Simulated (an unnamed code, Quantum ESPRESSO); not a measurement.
**MgSi3 (Fm-3m): zone-centre phonons**

Aim: the zone-centre modes of MgSi3 (Fm-3m).

Method: DFT PBE, scalar-relativistic, plane waves, PseudoDojo norm-conserving pseudopotentials, in Quantum ESPRESSO 7.5.

The structure was built from a prototype and need not be the compound's stable phase.

## 1. Starting point

The structure is cubic, space group Fm-3m (No. 225). The conventional cell has a = 6.392 Å, b = 6.392 Å, c = 6.392 Å, α = 90.00°, β = 90.00°, γ = 90.00°. Nearest to Mg lie 14 Si at 2.77 to 3.20 Å. Si has 8 Si at 2.77 Å and 6 Mg at 3.20 Å nearest. Nearest to Si lie 4 Si at 2.77 Å and 4 Mg at 2.77 Å. Farther neighbours are not listed.

## 2. A first look

Before anything dear is run, a loose run with smearing shows whether this is a metal and how far the cell is from rest.

probe.in reads:

```
 &control
    calculation='scf',
    prefix='x',
    outdir='./tmp',
    pseudo_dir='./pseudo',
    tprnfor=.true.,
    tstress=.true.,
    verbosity='high',
 /
 &system
    ibrav=0,
    nat=4,
    ntyp=2,
    ecutwfc=84.0,
    occupations='smearing',
    smearing='gaussian',
    degauss=0.01,
 /
 &electrons
    conv_thr=1.0d-07,
    mixing_beta=0.7,
    electron_maxstep=100,
 /
ATOMIC_SPECIES
 Mg     24.3050  Mg.upf
 Si     28.0850  Si.upf
CELL_PARAMETERS angstrom
    -3.195827900    0.000000000    3.195827900
     0.000000000    3.195827900    3.195827900
    -3.195827900    3.195827900    0.000000000
ATOMIC_POSITIONS crystal
 Mg     0.000000000   0.000000000   0.000000000
 Si     0.500000000   0.500000000   0.500000000
 Si     0.750000000   0.750000000   0.750000000
 Si     0.250000000   0.250000000   0.250000000
K_POINTS automatic
 6 6 6 0 0 0
```

Command:

```
> OMP_NUM_THREADS=1 mpirun -n 4 pw.x -nk 4 -in probe.in > probe.out
```

The program printed:

```text
[banners, grids, parts of the stress and lines that vanish by symmetry left out]
Program PWSCF v.7.5
     Message from routine setup:
     using ibrav=0 with symmetry is DISCOURAGED, use correct ibrav instead
[...]
kinetic-energy cutoff     =      84.0000  Ry
     charge density cutoff     =     336.0000  Ry
     scf convergence threshold =      1.0E-07
[...]
Exchange-correlation= PBE
                           (   1   4   3   4   0   0   0)
[...]
48 Sym. Ops., with inversion, found
[...]
(     0          1          0      )
                  (     0          0          1      )
[...]
(  0.0000000  1.0000000  0.0000000 )
                  ( -0.0000000 -0.0000000  1.0000000 )
[...]
(     1          0         -1      )
                  (     0          0         -1      )
[...]
(     0          1          0      )
[...]
( -1.0000000  0.0000000  0.0000000 )
                  (  0.0000000  1.0000000 -0.0000000 )
[...]
number of k points=    16  Gaussian smearing, width (Ry)=  0.0100
[...]
End of self-consistent calculation
[...]
the Fermi energy is     9.1657 ev
!    total energy              =    -144.06238622 Ry
[...]
convergence has been achieved in   6 iterations
[...]
atom    1 type  1   force =    -0.00000000   -0.00000000   -0.00000000
     atom    2 type  2   force =    -0.00000000   -0.00000000   -0.00000000
     atom    3 type  2   force =    -0.00000000    0.00000000    0.00000000
     atom    4 type  2   force =     0.00000000   -0.00000000   -0.00000000
[...]
Total force =     0.000000     Total SCF correction =     0.000000
[...]
total   stress  (Ry/bohr**3)                   (kbar)     P=       -4.61
[...]
XML data file, charge density, pseudopotentials, collected wavefunctions

   JOB DONE.
```

Run time: 6.7 s. Hardware: 4 MPI ranks of Arm Neoverse V1, shared host; 26 s of CPU time.

This step gave:

```
volume per atom   : 16.32 Å³
pressure          : -0.461 GPa
gap on the k-mesh : 0 eV
```

No gap opens on this mesh, so smearing is kept; the start stands at -0.46 GPa.

## 3. Relaxation

The relaxation runs at a cutoff a fifth above that of the response, since stress converges more slowly with the basis than frequencies do. Forces and stress are brought to rest with tight thresholds.

relax.in reads:

```
 &control
    calculation='vc-relax',
    prefix='x',
    outdir='./tmp',
    pseudo_dir='./pseudo',
    tprnfor=.true.,
    tstress=.true.,
    forc_conv_thr=2.0d-05,
    etot_conv_thr=1.0d-07,
    nstep=40,
 /
 &system
    ibrav=0,
    nat=4,
    ntyp=2,
    ecutwfc=101,
    occupations='smearing',
    smearing='mv',
    degauss=0.02,
 /
 &electrons
    conv_thr=1.0d-11,
    mixing_beta=0.7,
    electron_maxstep=100,
 /
 &ions
 /
 &cell
    press_conv_thr=0.2,
 /
ATOMIC_SPECIES
 Mg     24.3050  Mg.upf
 Si     28.0850  Si.upf
CELL_PARAMETERS angstrom
    -3.195827900    0.000000000    3.195827900
     0.000000000    3.195827900    3.195827900
    -3.195827900    3.195827900    0.000000000
ATOMIC_POSITIONS crystal
 Mg     0.000000000   0.000000000   0.000000000
 Si     0.500000000   0.500000000   0.500000000
 Si     0.750000000   0.750000000   0.750000000
 Si     0.250000000   0.250000000   0.250000000
K_POINTS automatic
 8 8 8 0 0 0
```

Command:

```
> OMP_NUM_THREADS=1 mpirun -n 4 pw.x -nk 4 -in relax.in > relax.out
```

The program printed:

```text
[banners, grids, parts of the stress and lines that vanish by symmetry left out]
[banner, memory and clock lines left out]
Program PWSCF v.7.5

[...]
kinetic-energy cutoff     =     101.0000  Ry
     charge density cutoff     =     404.0000  Ry
     scf convergence threshold =      1.0E-11
[...]
energy convergence thresh.=      1.0E-07
     force convergence thresh. =      2.0E-05
     press convergence thresh. =      2.0E-01
     Exchange-correlation= PBE
                           (   1   4   3   4   0   0   0)
[...]
48 Sym. Ops., with inversion, found
[...]
number of k points=    29  Marzari-Vanderbilt smearing, width (Ry)=  0.0200
[...]
End of self-consistent calculation
[...]
the Fermi energy is     9.0539 ev
!    total energy              =    -144.05703976 Ry
[...]
convergence has been achieved in   9 iterations
[...]
atom    1 type  1   force =     0.00000000   -0.00000000    0.00000000
     atom    2 type  2   force =    -0.00000000    0.00000000    0.00000000
     atom    3 type  2   force =    -0.00000000   -0.00000000    0.00000000
     atom    4 type  2   force =     0.00000000    0.00000000    0.00000000
     Total force =     0.000000     Total SCF correction =     0.000000
[...]
total   stress  (Ry/bohr**3)                   (kbar)     P=        2.20
[...]
number of bfgs steps    =   0
[...]
CELL_PARAMETERS (angstrom)
[...]
ATOMIC_POSITIONS (crystal)
Mg               0.0000000000       -0.0000000000       -0.0000000000
Si               0.5000000000        0.5000000000        0.5000000000
Si               0.7500000000        0.7500000000        0.7500000000
Si               0.2500000000        0.2500000000        0.2500000000
[...]
New effective cutoffs (rho, wfc):  403.44  100.91
[...]
End of self-consistent calculation
[...]
the Fermi energy is     9.0400 ev
!    total energy              =    -144.05704588 Ry
[...]
convergence has been achieved in   4 iterations
[...]
atom    1 type  1   force =    -0.00000000   -0.00000000   -0.00000000
     atom    2 type  2   force =    -0.00000000   -0.00000000   -0.00000000
     atom    3 type  2   force =     0.00000000   -0.00000000    0.00000000
     atom    4 type  2   force =     0.00000000    0.00000000    0.00000000
     Total force =     0.000000     Total SCF correction =     0.000000
[...]
total   stress  (Ry/bohr**3)                   (kbar)     P=        1.45
[...]
number of bfgs steps    =   1
[...]
CELL_PARAMETERS (angstrom)
[...]
ATOMIC_POSITIONS (crystal)
[...]
New effective cutoffs (rho, wfc):  403.11  100.83
[...]
End of self-consistent calculation
[...]
the Fermi energy is     9.0247 ev
!    total energy              =    -144.05704971 Ry
[...]
convergence has been achieved in   6 iterations
[...]
atom    1 type  1   force =    -0.00000000    0.00000000   -0.00000000
     atom    2 type  2   force =    -0.00000000   -0.00000000    0.00000000
     atom    3 type  2   force =     0.00000000   -0.00000000    0.00000000
     atom    4 type  2   force =     0.00000000    0.00000000    0.00000000
     Total force =     0.000000     Total SCF correction =     0.000000
[...]
total   stress  (Ry/bohr**3)                   (kbar)     P=        0.63
[...]
number of bfgs steps    =   2
[...]
CELL_PARAMETERS (angstrom)
[...]
ATOMIC_POSITIONS (crystal)
[...]
New effective cutoffs (rho, wfc):  402.86  100.76
[...]
End of self-consistent calculation
[...]
the Fermi energy is     9.0130 ev
!    total energy              =    -144.05705061 Ry
[...]
convergence has been achieved in   5 iterations
[...]
atom    1 type  1   force =    -0.00000000    0.00000000   -0.00000000
     atom    2 type  2   force =    -0.00000000   -0.00000000    0.00000000
     atom    3 type  2   force =     0.00000000    0.00000000    0.00000000
     atom    4 type  2   force =     0.00000000    0.00000000    0.00000000
     Total force =     0.000000     Total SCF correction =     0.000000
[...]
total   stress  (Ry/bohr**3)                   (kbar)     P=        0.00
[...]
number of bfgs steps    =   3
[...]
small trust_radius: resetting bfgs history
[...]
CELL_PARAMETERS (angstrom)
[...]
ATOMIC_POSITIONS (crystal)
[...]
New effective cutoffs (rho, wfc):  402.86  100.76
[...]
End of self-consistent calculation
[...]
the Fermi energy is     9.0130 ev
!    total energy              =    -144.05705061 Ry
[...]
convergence has been achieved in   1 iterations
[...]
atom    1 type  1   force =     0.00000000    0.00000000    0.00000000
     atom    2 type  2   force =    -0.00000000    0.00000000   -0.00000000
     atom    3 type  2   force =     0.00000000    0.00000000    0.00000000
     atom    4 type  2   force =    -0.00000000   -0.00000000   -0.00000000
     Total force =     0.000000     Total SCF correction =     0.000000
[...]
total   stress  (Ry/bohr**3)                   (kbar)     P=        0.00
[...]
bfgs converged in   5 scf cycles and   4 bfgs steps
[...]
End of BFGS Geometry Optimization
     Final enthalpy           =    -144.0570506083 Ry
     File ./tmp/x.bfgs deleted, as requested
[...]
CELL_PARAMETERS (angstrom)
[...]
ATOMIC_POSITIONS (crystal)
[...]
Si               0.7500000000        0.7500000000        0.7500000000
Si               0.2500000000        0.2500000000        0.2500000000
[...]
Final scf calculation at the relaxed structure.
[...]
kinetic-energy cutoff     =     101.0000  Ry
     charge density cutoff     =     404.0000  Ry
     scf convergence threshold =      1.0E-13
[...]
press convergence thresh. =      2.0E-01
     Exchange-correlation= PBE
                           (   1   4   3   4   0   0   0)
[...]
48 Sym. Ops., with inversion, found
[...]
number of k points=    29  Marzari-Vanderbilt smearing, width (Ry)=  0.0200
[...]
c_bands:  1 eigenvalues not converged
     c_bands:  2 eigenvalues not converged
[...]
End of self-consistent calculation
[...]
the Fermi energy is     9.0130 ev
!    total energy              =    -144.05705099 Ry
[...]
convergence has been achieved in  10 iterations
[...]
atom    1 type  1   force =    -0.00000000   -0.00000000   -0.00000000
     atom    2 type  2   force =     0.00000000    0.00000000   -0.00000000
     atom    3 type  2   force =     0.00000000    0.00000000    0.00000000
     atom    4 type  2   force =     0.00000000    0.00000000    0.00000000
     Total force =     0.000000     Total SCF correction =     0.000000
[...]
total   stress  (Ry/bohr**3)                   (kbar)     P=        0.00
[...]
XML data file, charge density, pseudopotentials, collected wavefunctions
```

It took 84 s on 4 MPI ranks; 5.6 min of CPU time.

The steps of the relaxation:

| step | energy less that of the first step (eV) | largest force (eV/Å) | pressure (GPa) | volume (Å³) |
| --- | --- | --- | --- | --- |
| 1 | 0.0000 | 0.0000 | 0.22 | 65.28 |
| 2 | -0.0001 | 0.0000 | 0.14 | 65.35 |
| 3 | -0.0001 | 0.0000 | 0.06 | 65.43 |
| 4 | -0.0001 | 0.0000 | 0.00 | 65.50 |
| 5 | -0.0001 | 0.0000 | 0.00 | 65.50 |
| 6 | -0.0002 | 0.0000 | 0.00 | 65.50 |

| conventional cell, symmetrised | before | after | change |
| --- | --- | --- | --- |
| a (Å) | 6.392 | 6.399 | +0.1 % |
| b (Å) | 6.392 | 6.399 | +0.1 % |
| c (Å) | 6.392 | 6.399 | +0.1 % |
| volume (Å³/atom) | 16.32 | 16.37 | +0.3 % |

The relaxed structure:

```cif
data_structure
_symmetry_space_group_name_H-M 'P 1'
_symmetry_Int_Tables_number 1
_cell_length_a 4.5246
_cell_length_b 4.5246
_cell_length_c 4.5246
_cell_angle_alpha 60.000
_cell_angle_beta 60.000
_cell_angle_gamma 60.000
_cell_volume 65.50
loop_
_atom_site_label
_atom_site_type_symbol
_atom_site_fract_x
_atom_site_fract_y
_atom_site_fract_z
_atom_site_occupancy
Mg1 Mg 0.00000 0.00000 0.00000 1
Si2 Si 0.50000 0.50000 0.50000 1
Si3 Si 0.75000 0.75000 0.75000 1
Si4 Si 0.25000 0.25000 0.25000 1
```

The last row of the table of steps is pw.x's closing run on a basis chosen anew for the final cell, so its energy can jump.

Numbers from this step:

* volume per atom: 16.37 Å³
* pressure: 0 GPa

The volume changes by +0.3 % from the cell with which this run began.

## 4. Ground state

Perturbation theory inherits every error of the wavefunctions, so the threshold is set near the limit of the arithmetic. Smearing stays on, as the first look found no gap above 0.3 eV.

scf.in reads:

```
 &control
    calculation='scf',
    prefix='x',
    outdir='./tmp',
    pseudo_dir='./pseudo',
    tprnfor=.true.,
    tstress=.true.,
 /
 &system
    ibrav=0,
    nat=4,
    ntyp=2,
    ecutwfc=84.0,
    occupations='smearing',
    smearing='mv',
    degauss=0.02,
 /
 &electrons
    conv_thr=1.0d-12,
    mixing_beta=0.7,
    electron_maxstep=100,
 /
ATOMIC_SPECIES
 Mg     24.3050  Mg.upf
 Si     28.0850  Si.upf
CELL_PARAMETERS angstrom
    -3.199343505    0.000000000    3.199343505
     0.000000000    3.199343505    3.199343505
    -3.199343505    3.199343505    0.000000000
ATOMIC_POSITIONS crystal
 Mg     0.000000000   0.000000000   0.000000000
 Si     0.500000000   0.500000000   0.500000000
 Si     0.750000000   0.750000000   0.750000000
 Si     0.250000000   0.250000000   0.250000000
K_POINTS automatic
 8 8 8 0 0 0
```

Command:

```
> OMP_NUM_THREADS=1 mpirun -n 4 pw.x -nk 4 -in scf.in > scf.out
```

The program printed:

```text
[banners, grids, parts of the stress and lines that vanish by symmetry left out]
[banner, memory and clock lines left out]
Program PWSCF v.7.5

[...]
kinetic-energy cutoff     =      84.0000  Ry
     charge density cutoff     =     336.0000  Ry
     scf convergence threshold =      1.0E-12
[...]
Exchange-correlation= PBE
                           (   1   4   3   4   0   0   0)
[...]
48 Sym. Ops., with inversion, found
[...]
number of k points=    29  Marzari-Vanderbilt smearing, width (Ry)=  0.0200
[...]
End of self-consistent calculation
[...]
the Fermi energy is     9.0131 ev
!    total energy              =    -144.05701057 Ry
[...]
convergence has been achieved in  10 iterations
[...]
atom    1 type  1   force =     0.00000000    0.00000000    0.00000000
     atom    2 type  2   force =    -0.00000000    0.00000000   -0.00000000
     atom    3 type  2   force =     0.00000000    0.00000000    0.00000000
     atom    4 type  2   force =    -0.00000000   -0.00000000   -0.00000000
     Total force =     0.000000     Total SCF correction =     0.000000
[...]
total   stress  (Ry/bohr**3)                   (kbar)     P=       -0.07
[...]
XML data file, charge density, pseudopotentials, collected wavefunctions
```

Elapsed: 17 s, on 4 MPI ranks.

This step gave:

- pressure: -0.007000 GPa

The cell stands at -0.0070 GPa, close enough for phonons.

[end of part 1 of 3]

[Host names and launcher messages were left out of these logs when they were recorded.]

[Logs are printed without paths, hosts, clocks, repeated set-up lines and the standing remarks that a program may print on its own settings, such as how far it seeks lower states.]

[Hosts, paths, dates, database ids (printed as entryN), source tags and the programs' standing remarks are cut or masked in the printed files.]
